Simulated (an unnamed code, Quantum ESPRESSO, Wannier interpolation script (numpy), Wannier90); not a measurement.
## free-standing triangular Ni monolayer, spacing 2.48 A: anomalous Hall and Nernst conductivities from Wannier functions

Aim: the intrinsic anomalous Hall and Nernst conductivities of free-standing triangular Ni monolayer, spacing 2.48 A, and how far they are converged.

Calculated with the unnamed code; PBE, plane waves, spinors with spin–orbit coupling; Wannier interpolation.

### Step 1. Starting point

The cell holds 1 atom: 1 Ni. Its edges and angles: a = 2.480 Å, b = 2.480 Å, c = 14.000 Å, α = 90.0°, β = 90.0°, γ = 120.0°. model lattice. Vacuum lies along c.

Structure file:

```cif
data_structure
_symmetry_space_group_name_H-M 'P 1'
_symmetry_Int_Tables_number 1
_cell_length_a 2.4800
_cell_length_b 2.4800
_cell_length_c 14.0000
_cell_angle_alpha 90.000
_cell_angle_beta 90.000
_cell_angle_gamma 120.000
_cell_volume 74.57
loop_
_atom_site_label
_atom_site_type_symbol
_atom_site_fract_x
_atom_site_fract_y
_atom_site_fract_z
_atom_site_occupancy
Ni1 Ni 0.00000 0.00000 0.50000 1
```

 

### Step 2. Self-consistent run

Anomalous and spin Hall currents need spin–orbit coupling here, so the states are spinors from the start. The run fixes the density and the energy scale for the windows of the Wannier step. With the coupling on, the direction of the moments lowers the symmetry and decides which components may be finite. A path through the zone is solved too, as a test for the model.

Starting order: parallel moments, majority spin along (0.00, 0.00, 1.00).

input.yaml reads:

```yaml
crystal:
  lattice:
    - [2.48, 0.0, 0.0]
    - [-1.24, 2.147743, 0.0]
    - [0.0, 0.0, 14.0]
  atoms:
    - { symbol: Ni, position: [0.0, 0.0, 0.5], spin: 1.0, spin_axis: [0.0, 0.0, 1.0] }
kpoints:
  mp_grid: { grid: [10, 10, 1] }
  band_path:
    path:
      - [0.0, 0.0, 0.0]
      - [0.5000000001, -2.0e-10, 0.0]
      - [0.3333333334, 0.3333333331, 0.0]
      - [0.0, 0.0, 0.0]
    npoints: 15
scf:
  occupations: { method: fermi_dirac, width: 0.05 }
  n_extra_bands: 10
  max_iter: 120
  mixing: { preconditioner: resta }
hamiltonian:
  xc: pbe
  pseudopotentials: { kind: nc_fr }
magnetization:
  noncollinear: true
  spin_orbit: true
basis:
  ecutwfc: 1070.0
  ecutrho_ratio: 6
output:
  write_bands: true
  eigenvalues: true
checkpoint:
  write: ck
```

Command:

```bash
dft run input.yaml --threads 2 --pin off --max-ram 6144MiB --backend cpu --events-out ev --progress --plain --runs-dir out
```

Numbers of over 12 decimals in the logs are rounded to 6 here.

Output:

```text
Warning: basis.ecutwfc = 1070 eV is below the records' recommended 1333.357926 eV, and the density's cutoff is lower with it unless basis.ecutrho_ratio is high enough to keep the records' density cutoff: compare with a run at a higher cutoff
scf.n_extra_bands = 10 over 18 filled bands (N_el = 18.0): the run solves 28 bands
Engine: dft, aarch64-unknown-linux-gnu
Pseudopotentials: kind: nc_fr
Pseudopotential: Ni, nc_fr, valence charge 18, recommended cutoff 1333.357926 eV (normal), Ni.nc_fr.paw (PseudoDojo's, or run here from an input of PseudoDojo's: the run reads no file of this project's for it)
Functional definition: PBE
  parameter kappa = 0.804
  parameter beta = 0.066725
  exchange = pbe_x(kappa = kappa, mu = beta*pi^2/3)
  correlation = pbe_c(beta = beta)
Crystal: 1 atoms, lattice volume = 74.570 Å³
Basis set: ecut = 1070 eV, 6003 PW (Γ)
Bands: 28, of which v1, the nominal top of the filled ones, is band 18 counted from 1 (17 counted from 0)
Symmetry: 12 space group operations + 12 with time reversal
Magnetic group: BNS 191.240 (UNI 1470), of the structure as read, at distance tolerance 4.2e-5 Å
k-points: 14 of 100 (time reversal used)
Projection manifold: j_resolved (fully-relativistic pseudo-atomic orbitals)
Non-local potential: Ni, projectors of the file, l = 0: 2, l = 1: 4, l = 2: 4
Initial density: superposition of atomic densities (neutral atoms: chi_scale 0, normalization atom)
Starting moments: Σ|m| = 1 μB on 1 of 1 site
Initial wavefunctions: pseudopotential atomic-orbital guess
Functional: x = pbe(κ = 0.804, μ = 0.219515), c = pbe(β = 0.066725)
SCF iter   1: F=—  HF=-4564.339743 eV  |F-HF|=—  |Δ(HF+E_count)|=         —  Δρ=6.52e-2  dr2=2.64e0  dr2_m=2.15e-1  ethr=3.10e-3  |M|=7.33e-1 ∫|m|=7.35e-1 μB  |m|>n=1.3e-1 m-floor=1.3e-1 τ_xc=0.0e0 mc-row=1.3e-1  β_m=0.30  ⟨swp⟩=9.0  Hψ=2612  notcnv=0  defer=7
preconditioner: resta → none: no Penn estimate of ε∞ (the spectrum reads as a metal's), so the residual is mixed unfiltered; type scf.mixing.eps_inf to filter at a value of your own  [metal: Δε(μ)=0.079 eV  Ē_g=10.525 eV  σ=0.050 eV  W_gap=0.37  ℏωp=13.6 eV]
SCF iter   2: F=—  HF=-4563.916854 eV  |F-HF|=—  |Δ(HF+E_count)|=   4.23e-1  Δρ=4.53e-2  dr2=6.57e-1  dr2_m=1.26e-1  ethr=3.10e-3  |M|=7.41e-1 ∫|m|=8.31e-1 μB  |m|>n=4.9e-2 m-floor=4.9e-2 τ_xc=9.8e-5 mc-row=4.9e-2  β_m=0.30  ⟨swp⟩=3.9  Hψ=1026  notcnv=0  defer=56
SCF iter   3: F=—  HF=-4563.813944 eV  |F-HF|=—  |Δ(HF+E_count)|=   1.03e-1  Δρ=1.95e-2  dr2=6.88e-2  dr2_m=6.54e-2  ethr=3.10e-3  |M|=7.33e-1 ∫|m|=8.30e-1 μB  |m|>n=3.6e-2 m-floor=3.8e-2 τ_xc=1.2e-3 mc-row=3.8e-2 uncertified=1774  β_m=0.30  ⟨swp⟩=2.3  Hψ=591  notcnv=0  defer=52
SCF iter   4: F=—  HF=-4563.796682 eV  |F-HF|=—  |Δ(HF+E_count)|=   1.73e-2  Δρ=1.64e-2  dr2=4.38e-3  dr2_m=4.64e-2  ethr=3.82e-4  |M|=7.33e-1 ∫|m|=8.55e-1 μB  |m|>n=7.5e-3 m-floor=1.4e-2 τ_xc=2.2e-3 mc-row=1.4e-2 uncertified=57592  β_m=1.00  ⟨swp⟩=3.2  Hψ=705  notcnv=0  defer=52
SCF iter   5: F=—  HF=-4563.813979 eV  |F-HF|=—  |Δ(HF+E_count)|=   1.73e-2  Δρ=1.23e-2  dr2=8.71e-3  dr2_m=1.74e-2  ethr=2.44e-5  |M|=7.31e-1 ∫|m|=8.96e-1 μB  |m|>n=2.3e-4 m-floor=2.3e-4 τ_xc=3.3e-3 mc-row=2.3e-4 uncertified=73054  β_m=1.00  ⟨swp⟩=2.0  Hψ=672  notcnv=0  defer=52
SCF iter   6: F=—  HF=-4563.822234 eV  |F-HF|=—  |Δ(HF+E_count)|=   8.25e-3  Δρ=1.82e-2  dr2=2.00e-2  dr2_m=7.03e-3  ethr=2.44e-5  |M|=7.31e-1 ∫|m|=9.19e-1 μB  |m|>n=2.3e-4 m-floor=2.3e-4 τ_xc=8.3e-3 mc-row=2.3e-4 uncertified=96840  β_m=1.00  ⟨swp⟩=2.9  Hψ=726  notcnv=0  defer=54
SCF iter   7: F=—  HF=-4563.825821 eV  |F-HF|=—  |Δ(HF+E_count)|=   3.59e-3  Δρ=1.06e-2  dr2=2.36e-2  dr2_m=2.10e-3  ethr=2.44e-5  |M|=7.31e-1 ∫|m|=9.35e-1 μB  |m|>n=2.0e-2 m-floor=2.1e-2 τ_xc=1.0e-2 mc-row=2.1e-2 uncertified=88358  β_m=1.00  ⟨swp⟩=2.3  Hψ=621  notcnv=0  defer=54
SCF iter   8: F=—  HF=-4563.823364 eV  |F-HF|=—  |Δ(HF+E_count)|=   2.46e-3  Δρ=1.51e-2  dr2=1.64e-2  dr2_m=5.65e-4  ethr=2.44e-5  |M|=7.30e-1 ∫|m|=9.34e-1 μB  |m|>n=8.0e-5 m-floor=4.3e-4 τ_xc=1.8e-2 mc-row=4.3e-4 uncertified=101240  β_m=0.30  ⟨swp⟩=2.1  Hψ=582  notcnv=0  defer=56
Mixer restart at iter 8: flushing history
spin-set hold released at iteration 8 (site moments contracting): the magnetisation degrees of freedom join the quasi-Newton model from the next iteration; the mixer history was flushed
SCF iter   9: F=—  HF=-4563.820260 eV  |F-HF|=—  |Δ(HF+E_count)|=   3.10e-3  Δρ=9.13e-3  dr2=5.31e-3  dr2_m=4.98e-4  ethr=2.44e-5  |M|=7.29e-1 ∫|m|=9.30e-1 μB  |m|>n=2.5e-1 m-floor=2.5e-1 τ_xc=1.5e-2 mc-row=2.5e-1 uncertified=35232  β_m=0.48  ⟨swp⟩=2.5  Hψ=474  notcnv=0  defer=56
SCF iter  10: F=—  HF=-4563.819858 eV  |F-HF|=—  |Δ(HF+E_count)|=   4.02e-4  Δρ=2.97e-3  dr2=3.47e-3  dr2_m=7.54e-4  ethr=2.44e-5  |M|=7.28e-1 ∫|m|=9.29e-1 μB  |m|>n=1.5e-1 m-floor=1.5e-1 τ_xc=1.1e-2 mc-row=1.5e-1 uncertified=46162  β_m=0.42  ⟨swp⟩=2.2  Hψ=534  notcnv=0  defer=56
SCF iter  11: F=—  HF=-4563.819368 eV  |F-HF|=—  |Δ(HF+E_count)|=   4.90e-4  Δρ=1.75e-3  dr2=3.31e-4  dr2_m=5.62e-4  ethr=1.93e-5  |M|=7.28e-1 ∫|m|=9.26e-1 μB  |m|>n=1.2e-1 m-floor=1.2e-1 τ_xc=1.2e-2 mc-row=1.2e-1 uncertified=50404  β_m=0.63  ⟨swp⟩=2.1  Hψ=497  notcnv=0  defer=56
SCF iter  12: F=—  HF=-4563.819428 eV  |F-HF|=—  |Δ(HF+E_count)|=   5.95e-5  Δρ=2.23e-4  dr2=8.05e-6  dr2_m=1.22e-5  ethr=1.84e-6  |M|=7.28e-1 ∫|m|=9.26e-1 μB  |m|>n=1.2e-3 m-floor=1.3e-3 τ_xc=1.2e-2 mc-row=1.3e-3 uncertified=45618  β_m=0.70  ⟨swp⟩=2.1  Hψ=616  notcnv=0  defer=55
SCF iter  13: F=—  HF=-4563.819504 eV  |F-HF|=—  |Δ(HF+E_count)|=   7.64e-5  Δρ=1.36e-4  dr2=1.84e-6  dr2_m=3.50e-6  ethr=4.47e-8  |M|=7.28e-1 ∫|m|=9.26e-1 μB  |m|>n=0.0e0 m-floor=0.0e0 τ_xc=1.2e-2 mc-row=0.0e0 uncertified=4892  β_m=0.79  ⟨swp⟩=2.0  Hψ=557  notcnv=0  defer=57
SCF iter  14: F=—  HF=-4563.819504 eV  |F-HF|=—  |Δ(HF+E_count)|=   2.92e-7  Δρ=1.08e-5  dr2=2.51e-8  dr2_m=2.84e-8  ethr=5.56e-10  |M|=7.28e-1 ∫|m|=9.26e-1 μB  |m|>n=0.0e0 m-floor=0.0e0 τ_xc=1.3e-2 mc-row=0.0e0 uncertified=336  β_m=0.78  ⟨swp⟩=10.9  Hψ=2311  notcnv=0
SCF iter  15: F=—  HF=-4563.819504 eV  |F-HF|=—  |Δ(HF+E_count)|=   5.35e-9  Δρ=9.93e-6  dr2=1.41e-8  dr2_m=1.36e-8  ethr=1.39e-10  |M|=7.28e-1 ∫|m|=9.26e-1 μB  |m|>n=0.0e0 m-floor=0.0e0 τ_xc=1.3e-2 mc-row=0.0e0 uncertified=334  β_m=0.89  ⟨swp⟩=4.1  Hψ=1071  notcnv=0
SCF iter  16: F=-4563.819504 eV  HF=-4563.819504 eV  |F-HF|=2.09e-11  |Δ(HF+E_count)|=   1.79e-9  Δρ=7.17e-7  dr2=2.39e-11  dr2_m=8.90e-11  ethr=7.81e-11  |M|=7.28e-1 ∫|m|=9.26e-1 μB  |m|>n=0.0e0 m-floor=0.0e0 τ_xc=1.3e-2 mc-row=0.0e0 uncertified=301  ⟨swp⟩=4.4  Hψ=1052  notcnv=0
SCF 1 converged in 16 iterations: F = -4563.819504 eV  dr2 = 2.39e-11
NSCF: frozen V_eff on 46 k-points
SCF converged after 16 iterations
Magnetization: |M| = 0.7277 μB,  M = (+0.0000, +0.0000, +0.7277) μB
Absolute magnetization: 0.9263 μB (∫|m|)
  site 0: m = (+0.0000, +0.0000, +0.8157) μB, |m| = 0.8157 μB  (R = 1.02 Å)
Free energy (F): -4563.819504 eV
Harris-Foulkes:  -4563.819504 eV  (|F-HF|=2.09e-11)
Internal energy: -4563.799475 eV  (E = F + TS)
E sigma→0 (E₀):  -4563.809490 eV
Entropy (-TS):   -0.020029 eV (-20.029 meV/atom)
Fermi energy:    -1.762364 eV
--- Per-component energies (eV) ---
  E_band       = -632.288331
  E_kinetic    = 2149.200019
  E_local      = -14276.703562  (includes V_loc(G=0)·N_el)
  E_nonlocal   = -722.114138
  E_hartree    = 6409.254379
  E_xc         = -581.003049
  E_vxc        = -601.179313  (∫ρ·V_xc dr)
  E_ewald      = 2457.566876
  E_smearing   = -0.020029  (= −TS)
  E_closure    = 0.000000  (closes the sum)
  Σ components = -4563.819504   (vs F -4563.819504, Δ=0.00e0)
--- Band table (eV; the first three rows and the last of 14) ---
  k-point 0: bands = [... 14 lower, -3.0167, -2.8205, -2.7058, -2.6053, -1.4190, -1.3224, -0.8737, -0.7310, ... 6 higher]
  k-point 1: bands = [... 14 lower, -3.0294, -2.9081, -2.7454, -2.6647, -1.9302, -1.3975, -0.1621, -0.0870, ... 6 higher]
  k-point 2: bands = [... 14 lower, -3.0872, -2.7843, -2.6619, -2.5027, -2.3518, -1.4765, 1.1374, 1.2242, ... 6 higher]
  k-point 13: bands = [... 14 lower, -2.8820, -2.5246, -2.3554, -2.0009, 3.4640, 3.5965, 6.6989, 6.7827, ... 6 higher]
```

Elapsed: 45 s, on 2 threads of Arm Neoverse V2, shared host; peak memory 0.87 GiB; 89 s of CPU time.

Read from the output:

```
Fermi energy  : -1.762 eV
magnetization : 0.7277 μB
```

Spin moment about the atom, smooth weight 0.5 Å wide by atom:

| atom | x (μB) | y (μB) | z (μB) | size |
| --- | --- | --- | --- | --- |
| Ni1 | 0.000 | 0.000 | 0.774 | 0.774 |

The run ends ferromagnetic, in the typed pattern.

The cutoff lies under the one recommended for these potentials, to save time; total energies need not be converged at it.

### Step 3. Wannier functions

The dense sums are done on a tight-binding model made from this coarse mesh. The frozen window covers the Fermi energy, where the model has to be best; the outer window reaches high to give the trial orbitals states to project on.

Trial orbitals: Ni 4s, Ni 4p and Ni 3d (18 spinor functions). The windows are counted from the Fermi energy of the run before: outer to 38.0 eV above it, frozen to 3.0 eV.

input.yaml, the sections that differ from step 2:

```yaml
kpoints:
  mp_grid: { grid: [10, 10, 1] }
checkpoint:
  read: ck
  post_process_only: true
output:
  wannier:
    kmesh: [6, 6, 1]
    projections:
      - { species: Ni, l: s, shell: 4 }
      - { species: Ni, l: p, shell: 4 }
      - { species: Ni, l: d, shell: 3 }
    seedname: w
    disentanglement:
      window: [-7.48, 36.24]
      frozen_window: [-7.48, 1.24]
      conv_tol: 1.0e-07
      mix: 0.5
    minimise: true
    conv_tol: 1.0e-05
    max_iter: 1500
    write_tb: true
    ahc: { kmesh: [24, 24, 1], sigma_tolerance_s_per_cm: 10.0 }
# crystal, scf, hamiltonian, magnetization, basis: as in step 2
```

Output:

```text
[...]
Ni: the file doesn't list 4p, so it is added from the neutral free atom
[...]
Crystal: 1 atoms, lattice volume = 74.570 Å³
Basis set: ecut = 1070 eV, 6003 PW (Γ)
Bands: 28, of which v1, the nominal top of the filled ones, is band 18 counted from 1 (17 counted from 0)
Symmetry: 12 space group operations + 12 with time reversal
[...]
k-points: 14 of 100 (time reversal used)
Projection manifold: j_resolved (fully-relativistic pseudo-atomic orbitals)
[...]
Stability of the state it starts from, as read at its close in the noncollinear treatment: not read negative (Ritz values of 1 − χ₀K, real part plus size of imaginary part, from 0.67 to 0.93, by its mixing steps under the symmetry group of the SCF that read it)
Starting moments: Σ|m| = 1 μB on 1 of 1 site; this step starts from the density that it was given
[...]
NSCF: frozen V_eff on 14 k-points
SCF 1: post-processed at a frozen density
[...]
WARN: eigensolver did not converge in 4 slots of this pass, the one above among them; of largest residual over every band (k=3): 2 band(s) unlocked (lowest unlocked band 26, counted from 0; max residual 4.46e-3 eV among the unlocked bands, 4.46e-3 eV over every band); of lowest unlocked band (k=7): band 25
the Wannier pass solved 10 of the 36 points of its mesh, and has the states at the others by symmetry: states obtained by the crystal's operations at points that were solved too leave a residual of 6.88e-13 eV (read by the count's bands and the next), within 1.11e-5 eV
[...]
post-processed at a frozen density (a non-self-consistent diagonalisation pass)
Frozen density: held to its close (this run's Kohn–Sham map moves it by 1.018 times the closing residual that it is held to, a close tighter than 2.5e-8 e/Å³ being held as that figure; up to 4 times is held)
Magnetization: |M| = 0.7277 μB,  M = (-0.0000, -0.0000, +0.7277) μB
Absolute magnetization: 0.9263 μB (∫|m|)
  site 0: m = (+0.0000, +0.0000, +0.8157) μB, |m| = 0.8157 μB  (R = 1.02 Å)
Free energy (F): -4563.819504 eV
[...]
Internal energy: -4563.799475 eV  (E = F + TS)
E sigma→0 (E₀):  -4563.809490 eV
Entropy (-TS):   -0.020029 eV (-20.029 meV/atom)
Fermi energy:    -1.762364 eV
[...]
--- Band table (eV; the first three rows and the last of 14) ---
  k-point 0: bands = [... 14 lower, -3.0167, -2.8205, -2.7058, -2.6053, -1.4190, -1.3224, -0.8737, -0.7310, ... 6 higher]
  k-point 1: bands = [... 14 lower, -3.0294, -2.9081, -2.7454, -2.6647, -1.9302, -1.3975, -0.1621, -0.0870, ... 6 higher]
  k-point 2: bands = [... 14 lower, -3.0872, -2.7843, -2.6619, -2.5027, -2.3518, -1.4765, 1.1374, 1.2242, ... 6 higher]
  k-point 13: bands = [... 14 lower, -2.8820, -2.5246, -2.3554, -2.0009, 3.4640, 3.5965, 6.6989, 6.7827, ... 6 higher]
Wannier search: line search 1 of at most 1500: gauge-dependent spread (as the search counts it) 7.4361961 Å², largest recent change 2.1e0 Å² and fall left 5.7e-2 Å² against conv_tol 1.0e-5 Å², 0 stops escaped
WARN: <dir> by an estimate from the overlaps, the levels of the selected subspace lie 0.024 eV from the frozen bands on average, midway between mesh points. Up to 0.02 eV counts as a good interpolation. More projections, another frozen window or a finer output.wannier.kmesh can bring them closer
WARN: <dir> 62 periodic images of 62 elements of H(R) lie 4.88e-4 to 1.95e-3 Å beyond their element's nearest image, near the 9.77e-4 Å window within which an element is shared among its images; whether they share it moves the interpolated H(k) by 3.9e-3 eV (Frobenius norm, root mean square over the Brillouin zone); at the model's own mesh points H(k) does not change
```

It took 90 s on 2 threads; peak memory 1.1 GiB.

This step gave:

```
gauge-invariant spread                         : 11.88 Å²
total spread                                   : 15.41 Å²
line searches of the spread                    : 80
subspace iterations                            : 64
mean miss of frozen states between mesh points : 0.02422 eV
```

w.ahc.toml

```text
mesh = [24, 24, 1]
sigma_tolerance_s_per_cm = 10.0
# the errors of sigma are of its sum over the zone: they say nothing of the Wannier model that is summed
dis_n_iter = 64
dis_converged = true
minimise_n_iter = 80
minimise_converged = true
minimise_end = "settled"
b_vectors_match_mmn = true
fermi_source = "both-meshes"

[[fermi]]
fermi_ev = -1.7661
sigma_source = "wannier-interpolation"
sigma_s_per_cm = [-0.0191, -0.0084, 61.5716]

[fermi.scan]
fermi_ev = -1.7661
bz_sum = "stratified"
sigma_s_per_cm = [-0.0191, -0.0084, 61.5716]
sigma_error_s_per_cm = [0.0028, 0.0029, 3.9704]
stratified_sigma_s_per_cm = [-0.0191, -0.0084, 61.5716]
stratified_standard_error_s_per_cm = [0.0028, 0.0029, 3.9704]
near_crossing_error_s_per_cm = 9.5050
filled_states_min_max = [8, 11]
cells_refined = 125

[fermi.scan.terms_ang2]
omega_bar = [-0.0001, -0.0000, -0.0033]
d_a = [0.0001, 0.0000, 0.0116]
d_d = [0.0000, 0.0000, -0.1968]
```

The run warns that some states missed the solver's threshold; the test on the path below shows whether that reached the model.

(Continued in part 2 of 2.)

[Logs and program files are shortened in this print: banners, set-up blocks, solver, clock and traceback lines can be left out without a mark of their own.]

[Logs are printed without paths, hosts, clocks, repeated set-up lines and the standing remarks that a program may print on its own settings, such as how far it seeks lower states.]

[Hosts, paths, dates, database ids (printed as entryN), source tags and the programs' standing remarks are cut or masked in the printed files.]

[Where a cell is said to come from a database of computed structures, the database is the Materials Project.]

[Lattice constants of own cells that a recipe calls measured were typed without a cited source.]

[This study's Quantum ESPRESSO runs used version 7.5.]
